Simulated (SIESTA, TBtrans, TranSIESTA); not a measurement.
# Green-function transport: Mo chain with an N atom bridging one bond (relaxed at zero bias, lead layers held), part 2 of 5

Aim: the current through Mo chain with an N atom bridging one bond (relaxed at zero bias, lead layers held) as the bias grows, with the potential solved under bias. The current runs along the third cell vector; the first and last atoms are layers of the leads.

SIESTA 5.4.2, TranSIESTA 5.4.2 and TBtrans 5.4.2; LDA, numerical atomic orbitals (DZP), PseudoDojo norm-conserving files converted to PSML; Green functions with half-infinite leads (the session's first sound run).

So far. Step 2 (Relaxing the channel): The path lists 30 of the run's 38 geometries, picked evenly, with step numbers rebuilt afterwards that can be off by one. From the first geometry to the last the energy changes by -1.17 eV. Step 3 (Bulk run of the lead): SIESTA lists orbital radii in bohr. The longest on the lead's atoms, 7.67 bohr, is 4.06 Å, so two such orbitals overlap up to 8.12 Å; the nearest atoms of layers two apart are 11.25 Å apart.

## (4) Self-consistent junction, 0 V, case first run

This step: LDA, numerical atomic orbitals (DZP), PseudoDojo norm-conserving files converted to PSML; open system by non-equilibrium Green functions (TranSIESTA 5.4.2).

System of this step: Mo chain with an N atom bridging one bond as built, then relaxed. The cell holds 13 atoms: 12 Mo and 1 N. Its edges and angles: a = 9.000 Å, b = 9.000 Å, c = 27.200 Å, α = 90.0°, β = 90.0°, γ = 90.0°. Regions: left electrode layer, 4 atoms (4 Mo); scattering region, 5 atoms (4 Mo and 1 N); right electrode layer, 4 atoms (4 Mo). Vacuum lies along a and b. The structure's axis is c.

Now the junction itself. A periodic cycle gives a start, then the density is found from Green functions with open boundaries, summed on a complex contour that starts below the deepest valence shell.

File DEV.fdf:

```
SystemLabel DEV
NumberOfAtoms 13
NumberOfSpecies 2
%block ChemicalSpeciesLabel
  1 42 Mo
  2 7 N
%endblock ChemicalSpeciesLabel
LatticeConstant 1.0 Ang
%block LatticeVectors
  9.000000 0.000000 0.000000
  0.000000 9.000000 0.000000
  0.000000 0.000000 27.200000
%endblock LatticeVectors
AtomicCoordinatesFormat Ang
%block AtomicCoordinatesAndAtomicSpecies
  4.500000 4.500000 1.125000 1
  4.500000 4.500000 3.375000 1
  4.500000 4.500000 5.625000 1
  4.500000 4.500000 7.875000 1
  4.254955 4.500002 9.896245 1
  4.499049 4.499999 12.540724 1
  6.069697 4.500001 13.600246 2
  4.499148 4.500001 14.662863 1
  4.255381 4.500001 17.303120 1
  4.500000 4.500000 19.325000 1
  4.500000 4.500000 21.575000 1
  4.500000 4.500000 23.825000 1
  4.500000 4.500000 26.075000 1
%endblock AtomicCoordinatesAndAtomicSpecies
XC.Functional LDA
XC.Authors PW92
PAO.BasisSize DZP
PAO.EnergyShift 0.01 Ry
PAO.SplitNorm 0.15
Mesh.Cutoff 300 Ry
ElectronicTemperature 300 K
Spin non-polarized
MaxSCFIterations 200
SCF.MustConverge true
SCF.DM.Tolerance 0.002
SCF.H.Tolerance 0.03 eV
TS.SCF.DM.Tolerance 0.0001
TS.SCF.H.Tolerance 2.205e-04 Ry
SCF.Mixer.Method Pulay
SCF.Mixer.Weight 0.1
SCF.Mixer.History 10
WriteMullikenPop 1
%block kgrid.MonkhorstPack
  1 0 0 0.0
  0 1 0 0.0
  0 0 6 0.0
%endblock kgrid.MonkhorstPack
%block TS.Elecs
  Left
  Right
%endblock TS.Elecs
%block TS.Elec.Left
  HS ELEC.TSHS
  DM-init bulk
  chemical-potential Left
  semi-inf-direction -A3
  electrode-position 1
  bulk true
  Eta 0.0001 eV
  Out-of-core true
  tbt.Out-of-core false
%endblock TS.Elec.Left
%block TS.Elec.Right
  HS ELEC.TSHS
  DM-init bulk
  chemical-potential Right
  semi-inf-direction +A3
  electrode-position end -1
  bulk true
  Eta 0.0001 eV
  Out-of-core true
  tbt.Out-of-core false
%endblock TS.Elec.Right
%block TS.ChemPots
  Left
  Right
%endblock TS.ChemPots
%block TS.ChemPot.Left
  mu V/2
  contour.eq
    begin
      C-Left
      T-Left
    end
%endblock TS.ChemPot.Left
%block TS.Contour.C-Left
  part circle
  from -80.0 eV + V/2 to -10 kT + V/2
  points 40
  method g-legendre
%endblock TS.Contour.C-Left
%block TS.Contour.T-Left
  part tail
  from prev to inf
  points 10
  method g-fermi
%endblock TS.Contour.T-Left
%block TS.ChemPot.Right
  mu -V/2
  contour.eq
    begin
      C-Right
      T-Right
    end
%endblock TS.ChemPot.Right
%block TS.Contour.C-Right
  part circle
  from -80.0 eV - V/2 to -10 kT - V/2
  points 40
  method g-legendre
%endblock TS.Contour.C-Right
%block TS.Contour.T-Right
  part tail
  from prev to inf
  points 10
  method g-fermi
%endblock TS.Contour.T-Right
TS.Elecs.Neglect.Principal true
TS.Contours.Eq.Pole 2.5 eV
%block TS.Contours.nEq
  neq
%endblock TS.Contours.nEq
%block TS.Contour.nEq.neq
  part line
  from -|V|/2 - 5 kT to |V|/2 + 5 kT
  delta 0.02 eV
  method mid-rule
%endblock TS.Contour.nEq.neq
SaveElectrostaticPotential true
DM.UseSaveDM true
SolutionMethod transiesta
TS.Voltage 0 eV
TS.SCF.dQ.Converge false
TS.Contours.nEq.Eta 0.005 eV
```

Started as:

```
$ OMP_NUM_THREADS=1 mpirun -n 4 siesta DEV.fdf > main.scf0.out
```

What it wrote:

```text
[set-up: chosen lines alone; mixer, timer, moment and ruler lines and repeats of a warning are left out throughout]
                           *  WELCOME TO SIESTA  *
reinit: Reading from file DEV.fdf
reinit: System Label: DEV
Semicore shell(s) with  8 electrons included in the valence for Mo
# WARNING: This information might be incomplete!
siesta: System type = chain
initatomlists: Number of atoms, orbitals, and projectors:     13   241   224
redata: Spin configuration                          = none
redata: Mesh Cutoff                                 =   300.0000 Ry
redata: Max. number of SCF Iter                     =      200
Total number of electrons:   173.000000
siesta: k-grid: Number of k-points = 4
ts: Voltage                                         =    0.0000 Volts
ts: Electronic temperature                          =  300.000000 K
ts: Solution method                                 =    BTD
ts:           >> Electrodes <<
ts: >> Left
ts:   Semi-infinite direction for electrode         = negative wrt. E3
ts:   Chemical shift                                =    0.000000 eV
ts:   Electronic temperature                        =  300.000000 K
ts:   Bulk H, S in electrode region                 =    T
ts: >> Right
ts:   Semi-infinite direction for electrode         = positive wrt. E3
ts:   Chemical shift                                =    0.000000 eV
ts:   Electronic temperature                        =  300.000000 K
ts:   Bulk H, S in electrode region                 =    T
ts:            >> Residual contour <<
ts:    Number of poles                              =   16
ts:          >> Equilibrium contour <<
 Left principal cell is perfect!
 Right principal cell is perfect!
Attempting to read DM, EDM from TSDE file... Failed...
Attempting to read DM from file... Failed...
transiesta: Initialization run using siesta
InitMesh: MESH = 96 x 96 x 288 = 2654208
InitMesh: Mesh cutoff (required, used) =   300.000   309.848 Ry
[...]
iscf     Eharris(eV)        E_KS(eV)     FreeEng(eV)     dDmax    Ef(eV) dHmax(eV)
   scf:    1   -23045.111962   -23145.814916   -23145.845103  1.140806 -2.231085 18.850209
   scf:    2   -23138.846002   -23156.239620   -23156.284351  0.416660 -2.857782 22.444481
   scf:    3   -23097.334222   -23154.698594   -23154.734831  0.535873 -2.737994 26.612915
   scf:    4   -23174.094463   -23167.786507   -23167.843167  0.241124 -3.230728 18.776239
   scf:    5   -23174.351903   -23175.168260   -23175.231375  0.177458 -3.538582 12.715016
   scf:    6   -23179.494121   -23177.895255   -23177.973797  0.118293 -3.695761 10.426595
   scf:    7   -23179.694057   -23180.080751   -23180.165229  0.119665 -3.964563  6.354095
   scf:    8   -23180.490889   -23181.301076   -23181.385595  0.079372 -4.072213  2.981205
   scf:    9   -23181.620816   -23181.662163   -23181.744184  0.068784 -4.124600  1.251082
   scf:   10   -23181.730266   -23181.703772   -23181.785717  0.014046 -4.129943  0.545787
   scf:   11   -23180.925024   -23181.485382   -23181.566868  0.088339 -4.145129  3.193137
   scf:   12   -23181.651468   -23181.738373   -23181.821435  0.064562 -4.114763  0.764851
   scf:   13   -23181.761551   -23181.755692   -23181.838267  0.008244 -4.119983  0.357841
   scf:   14   -23181.760070   -23181.761270   -23181.843459  0.006156 -4.109542  0.136044
   scf:   15   -23181.758104   -23181.761031   -23181.843600  0.007169 -4.112525  0.202230
   scf:   16   -23181.763093   -23181.762552   -23181.844803  0.003173 -4.108960  0.034900
   scf:   17   -23181.763135   -23181.762988   -23181.845161  0.002057 -4.105317  0.067265
   scf:   18   -23181.763032   -23181.763027   -23181.845224  0.000683 -4.102757  0.063091
   scf:   19   -23181.763189   -23181.763143   -23181.845340  0.000527 -4.100797  0.023296
SCF Convergence by DM+H criterion
max |DM_out - DM_in|         :     0.0005274022
max |H_out - H_in|      (eV) :     0.0232956406
SCF cycle converged after 19 iterations
[...]
*  WELCOME TO TRANSIESTA  *
[...]
transiesta: Initializing bulk DM in electrodes.
[...]
transiesta: Charge distribution, target =    173.00000
Total charge                  [Q]  :    173.31032
Device                        [D]  :     59.42131
Left                          [E1] :    54.90313
Left                 / device [C1] :     1.49402
Right                         [E2] :    54.90313
Right                / device [C2] :     1.49186
Other                         [O]  :      1.09687
Excess charge                [dQ]  :  3.10324E-01
ts-q:         D        E1        C1        E2        C2         dQ
ts-q:    60.906    54.903     0.577    54.903     0.568 -0.452E-01
[...]
iscf     Eharris(eV)        E_KS(eV)     FreeEng(eV)     dDmax    Ef(eV) dHmax(eV)
ts-scf:    1   -29931.760177   -29932.911803   -29932.911803  0.393942 -4.100797  1.697015
ts-q:    61.027    54.903     0.699    54.903     0.724  0.354E+00
ts-scf:    2   -29932.563536   -29933.155431   -29933.155431  0.099494 -4.100797  3.736904
[... further lines left out ...]
ts-q:    60.193    54.903     0.973    54.903     0.973  0.412E-01
ts-scf:    8   -29929.483019   -29928.513130   -29928.513130  0.022821 -4.100797  0.303212
ts-q:    60.193    54.903     0.989    54.903     0.989  0.748E-01
ts-scf:    9   -29930.283961   -29929.399078   -29929.399078  0.011431 -4.100797  0.165442
ts-q:    60.186    54.903     0.996    54.903     0.995  0.804E-01
ts-scf:   10   -29929.868525   -29929.634096   -29929.634096  0.007549 -4.100797  0.205187
ts-q:    60.155    54.903     1.000    54.903     1.000  0.572E-01
ts-scf:   11   -29929.313825   -29929.475393   -29929.475393  0.008812 -4.100797  0.142548
ts-q:    60.145    54.903     1.000    54.903     1.000  0.482E-01
ts-scf:   12   -29929.390943   -29929.433861   -29929.433861  0.002542 -4.100797  0.023989
ts-q:    60.142    54.903     1.001    54.903     1.000  0.461E-01
ts-scf:   13   -29929.359129   -29929.396626   -29929.396626  0.000537 -4.100797  0.013104
ts-q:    60.140    54.903     1.001    54.903     1.001  0.455E-01
ts-scf:   14   -29929.196642   -29929.296685   -29929.296685  0.000707 -4.100797  0.009385
ts-q:    60.141    54.903     1.001    54.903     1.001  0.461E-01
ts-scf:   15   -29929.340977   -29929.318794   -29929.318794  0.000143 -4.100797  0.004057
ts-q:    60.140    54.903     1.001    54.903     1.001  0.454E-01
ts-scf:   16   -29929.336387   -29929.327632   -29929.327632  0.000331 -4.100797  0.006042
ts-q:    60.141    54.903     1.001    54.903     1.001  0.459E-01
ts-scf:   17   -29929.327809   -29929.327694   -29929.327694  0.000120 -4.100797  0.005645
ts-q:    60.141    54.903     1.001    54.903     1.001  0.461E-01
ts-scf:   18   -29929.347351   -29929.337513   -29929.337513  0.000123 -4.100797  0.001012
ts-q:    60.141    54.903     1.001    54.903     1.001  0.460E-01
ts-scf:   19   -29929.335463   -29929.336492   -29929.336492  0.000020 -4.100797  0.000384
SCF Convergence by DM+H criterion
max |DM_out - DM_in|         :     0.0000197645
max |H_out - H_in|      (eV) :     0.0003844338
     Q(TS) - Q(dev)          :     0.0459948730
SCF cycle converged after 19 iterations
[...]
siesta: E_KS(eV) =           -23185.5675
[...]
Max   10.574712    constrained
[...]
Max   10.574712    constrained
[...]
transiesta: Charge distribution, target =    173.00000
Total charge                  [Q]  :    173.04599
Device                        [D]  :     60.14064
Left                          [E1] :    54.90313
Left                 / device [C1] :     1.00129
Right                         [E2] :    54.90313
Right                / device [C2] :     1.00094
Other                         [O]  :      1.09687
Excess charge                [dQ]  :  4.59949E-02
[...]
siesta: Final energy (eV):
siesta:  Band Struct. =   -4840.093382
siesta:       Kinetic =    7557.784515
siesta:       Hartree =   18590.692575
siesta:         Edftu =       0.000000
siesta:       Eso     =       0.000000
siesta:    Ext. field =       0.000000
siesta:         Exch. =   -3061.759508
siesta:         Corr. =    -340.453539
siesta:     Bulk bias =       0.000000
siesta:   Exch.-corr. =   -3402.213047
siesta:  Ion-electron =  -46040.216742
siesta:       Ion-ion =     108.385206
siesta:       Ekinion =       0.000000
siesta: D3 dispersion =       0.000000
siesta:         Total =  -23185.567492
ts:         E-dN  =       0.000000
ts:     Band Stru =   -1682.826134
ts:       Kinetic =    2651.940938
ts:      Ion-elec =  -47878.142165
ts:         Total =  -29929.336492
siesta:         Fermi =      -4.100797
siesta: Atomic forces (eV/Ang):
siesta:      1    0.000073   -0.000000   -0.019454
siesta:      2    0.003276   -0.000000   -0.108524
siesta:      3   -0.094978    0.000001    1.050069
siesta:      4    2.462465   -0.000020    8.682927
siesta:      5   -2.398227    0.000020  -10.574712
siesta:      6    0.049580   -0.000002   -0.266665
siesta:      7   -0.045201    0.000000   -0.000843
siesta:      8    0.054855    0.000001    0.261322
siesta:      9   -2.397929    0.000010   10.556179
siesta:     10    2.461368   -0.000009   -8.660884
siesta:     11   -0.096424    0.000000   -1.049103
siesta:     12    0.003273   -0.000000    0.108301
siesta:     13    0.000073   -0.000000    0.019444
siesta: ----------------------------------------
siesta:    Tot    0.002203    0.000000   -0.001943
[...]
WARNING: BASIS_ENTHALPY and BASIS_HARRIS_ENTHALPY files are deprecated. They will be removed in future releases.
[...]
Mulliken Atomic Populations:
Atom #   charge [q] valence [e]  Species
     1     0.000000   14.000000  Mo
     2     0.000421   13.999579  Mo
     3     0.024143   13.975857  Mo
     4     0.023224   13.976776  Mo
     5    -0.000574   14.000574  Mo
     6     0.098204   13.901796  Mo
     7    -0.336380    5.336380  N
     8     0.097766   13.902234  Mo
     9    -0.000764   14.000764  Mo
    10     0.023510   13.976490  Mo
    11     0.024036   13.975964  Mo
    12     0.000420   13.999580  Mo
    13    -0.000000   14.000000  Mo
--------------------
 Total    -0.045995
[...]
dhscf: Vacuum level (max, mean) =    0.505147   -0.009146 eV
[...]
Job completed
Job completed
```

The job ended after 23 s (4 MPI ranks of Arm Neoverse V1, shared host; peak memory 1.1 GiB).

Numbers from this step:

* orbitals: 241
* excess charge of the open region: 0.046 e

The open region is not held to a fixed charge; it ends 0.046 electron over neutrality, which can shift levels.

## (5) Transmission at zero bias, case first run

This step: LDA, numerical atomic orbitals (DZP), PseudoDojo norm-conserving files converted to PSML; open system by non-equilibrium Green functions (TBtrans 5.4.2).

With the Hamiltonian fixed, the transmission follows on an energy grid along the real axis; no further self-consistency is needed.

File TBT.fdf:

```
TS.Voltage 0 eV
%block TBT.k
  1 0 0 0.0
  0 1 0 0.0
  0 0 1 0.0
%endblock TBT.k
%block TBT.Contour.line
  from -2.0125 eV to 2.0125 eV
  delta 0.025 eV
  method mid-rule
%endblock TBT.Contour.line
TBT.T.Bulk true
TBT.DOS.Gf true
TBT.T.Eig 3
TBT.Elecs.Eta 0.0001 eV
TBT.DOS.A true
TBT.Current.Orb true
%include DEV.fdf
```

Started as:

```
$ OMP_NUM_THREADS=1 mpirun -n 4 tbtrans TBT.fdf > main.tbt0.out
```

What it wrote:

```text
[set-up: chosen lines alone; mixer, timer, moment and ruler lines and repeats of a warning are left out throughout]
                           *  WELCOME TO TBtrans  *
reinit: Reading from file TBT.fdf
reinit: System Label: DEV
tbt: Number of transport k-points = 1
tbt: Electronic temperature (reference)             =  300.0000 K
tbt: No applied bias
tbt:           >> Electrodes <<
tbt: >> Left
tbt:   Chemical shift                               =    0.000000 eV
tbt:   Electronic temperature                       =  300.000000 K
tbt:   Electrode self-energy imaginary Eta          =  0.1000E-03 eV
tbt: >> Right
tbt:   Chemical shift                               =    0.000000 eV
tbt:   Electronic temperature                       =  300.000000 K
tbt:   Electrode self-energy imaginary Eta          =  0.1000E-03 eV
ts:              >> TBtrans contour <<
 Left principal cell is perfect!
 Right principal cell is perfect!
Region (5): [A]-device
  [ 5 -- 9 ]
  [ 1 -- 4 ]
  [ 5 -- 9 ]
  [ 10 -- 13 ]
  [ 5 -- 9 ]
Region (2): [TRI] device region
tbt: [memory] sum of electrode and sparse: 1.232 MB
tbt: Estimated file size of DEV.TBT.nc: 4.616 MB
[...]
Currents (ensure entire Fermi function window):
Left -> Right, V [V] / I [A]:  0.00000     V /  0.00000     A
Left -> Right, V [V] / P [W]:  0.00000     V /  0.00000     W
```

The job ended after 2.9 s (4 MPI ranks; peak memory 0.18 GiB).

Numbers from this step:

- transmission at the Fermi level: 1.462
- open channels of the lead: 5.997
- conductance: 1.499 G₀
- thermopower: -17.52 μV/K

One spin. Table of transmission by energy, zero at the Fermi level:

```tsv
energy (eV)	transmission
-2.000	0.743
-1.800	0.414
-1.600	0.145
-1.400	1.20
-1.200	1.12
-1.050	1.47
-1.000	1.26
-0.800	2.80
-0.600	1.12
-0.400	1.08
-0.200	1.15
0.000	1.46
0.150	2.24
0.200	2.02
0.400	1.89
0.600	2.58
0.725	2.93
0.800	2.83
1.000	2.27
1.200	1.66
1.400	2.32
1.600	1.22
1.800	0.879
2.000	0.749
```

Mulliken DOS an atom, one spin over height of the atomic layer and energy from the Fermi level.

Ten even steps from '_' (0.02 states/eV) to '@' (2.22 states/eV), each cell a mean:
```
::..__..::
::..__..::
--..__..--
%%..__..%%
**::__::**
++==..==++
++@@::@@++
==%%..%%==
====__====
==++__++==
==##__##==
==::__::==
==..__..==
++..__..++
**..__..**
@@::__::@@
::##::##::
::==__==::
--##__##--
--::__::--
..______..
..______..
```
Columns: height of the atomic layer (Å) from 9.90 to 17.3 (not evenly spaced); rows upwards: energy from the Fermi level (eV) from -2 to 2.

One spin. Open channels of the lead against energy, zero at the Fermi level:

```tsv
energy (eV)	open channels of the lead
-2.000	3.00
-1.800	3.00
-1.600	3.00
-1.400	4.00
-1.200	4.00
-1.000	4.00
-0.800	4.00
-0.600	6.00
-0.400	6.00
-0.200	6.00
0.000	6.00
0.200	6.00
0.400	6.00
0.600	6.00
0.800	6.00
1.000	6.00
1.200	6.00
1.400	4.00
1.600	4.00
1.800	4.00
2.000	4.00
```

The density of states, device has structure finer than the step of the table below, so its rows give means over 0.1 eV, whole bins alone (the curve runs from -2 to 2 eV). Peaks (eV: height): -1.40: 6.03, -1.07: 9.12, -0.80: 13.4, 0.15: 6.49, 0.78: 7.41, 1.38: 9.88.

One spin; device region. Table of density of states, device by energy, zero at the Fermi level; means over each step:

energy (eV), density of states, device (states/eV) and a bar from the least value:
```
     -1.9        1.2 
     -1.8        1.1 
     -1.7        1.1 
     -1.6        1.9 ####
     -1.5        3.7 #############
     -1.4        5.6 ######################
     -1.3        3.7 #############
     -1.2        3.1 ##########
     -1.1        6.6 ###########################
     -1.0        4.3 ################
     -0.9        2.2 #####
     -0.8        7.1 #############################
     -0.7        4.2 ###############
     -0.6        3.3 ###########
     -0.5        3.0 #########
     -0.4        2.8 ########
     -0.3        2.8 ########
     -0.2        2.8 ########
     -0.1        3.1 #########
      0.0        3.7 #############
      0.1        5.6 ######################
      0.2        5.5 #####################
      0.3        4.2 ###############
      0.4        4.1 ##############
      0.5        4.6 #################
      0.6        5.6 ######################
      0.7        6.9 ############################
      0.8        7.3 ##############################
      0.9        6.3 #########################
      1.0        5.0 ###################
      1.1        4.4 ################
      1.2        4.1 ###############
      1.3        4.4 ################
      1.4        6.2 ########################
      1.5        3.0 #########
      1.6        2.2 #####
      1.7        2.0 ####
      1.8        1.9 ####
      1.9        1.8 ####
```

The eigenchannel transmission by energy, zero at the Fermi level:

```tsv
energy (eV)	channel 1	channel 2	channel 3
-2.000	0.464	0.262	0.0179
-1.900	0.369	0.176	0.0189
-1.800	0.260	0.133	0.0203
-1.700	0.129	0.109	0.0230
-1.600	0.0948	0.0382	0.0122
-1.500	0.375	0.241	0.0861
-1.400	0.789	0.304	0.0812
-1.300	0.995	0.0873	0.0793
-1.200	1.000	0.0802	0.0398
-1.100	0.978	0.181	0.0846
-1.000	0.842	0.285	0.0953
-0.900	0.870	0.127	0.120
-0.800	1.000	0.932	0.803
-0.700	0.838	0.178	0.156
-0.600	0.820	0.132	0.117
-0.500	0.806	0.129	0.104
-0.400	0.797	0.135	0.104
-0.300	0.793	0.150	0.112
-0.200	0.795	0.178	0.125
-0.100	0.803	0.234	0.145
0.000	0.816	0.379	0.173
0.100	0.843	0.833	0.212
0.200	0.854	0.685	0.267
0.300	0.876	0.343	0.245
0.400	0.896	0.448	0.276
0.500	0.907	0.586	0.359
0.600	0.884	0.740	0.438
0.700	0.855	0.737	0.724
0.800	0.952	0.884	0.431
0.900	0.997	0.857	0.368
1.000	0.924	0.799	0.393
1.100	0.806	0.719	0.348
1.200	0.683	0.624	0.288
1.300	0.540	0.516	0.212
1.400	1.000	0.992	0.296
1.500	0.793	0.465	0.365
1.600	0.645	0.310	0.262
1.700	0.574	0.255	0.177
1.800	0.541	0.208	0.129
1.900	0.532	0.170	0.0973
2.000	0.540	0.139	0.0696
```

The conductance is 1.50 G0. The largest eigenchannels at the Fermi level pass 0.82, 0.38 and 0.17; of T(E_F) = 1.46, 0.094 runs in channels that were not listed. By hand: With G0 = 2e²/h = 77.48 µS, G = 1.50 × 77.48 µS = 116 µS, a resistance of 8.61 kΩ. Mott's formula S = −(π²k²T/3e) d ln T/dE has the factor 7.33 µV/K × eV at 300 K; T(−0.05 eV) = 1.332 and T(+0.05 eV) = 1.683 give a slope of 2.34 per eV and S ≈ -17.2 µV/K, against -17.5 from the full integral.

(Part 2 of 5 ends here.)

[Logs are printed without paths, hosts, clocks, repeated set-up lines and the standing remarks that a program may print on its own settings, such as how far it seeks lower states.]

[Hosts, paths, dates, database ids (printed as entryN), source tags and the programs' standing remarks are cut or masked in the printed files.]

[The hand estimate by Mott's formula is printed only where it lies within 25 % of the full integral.]
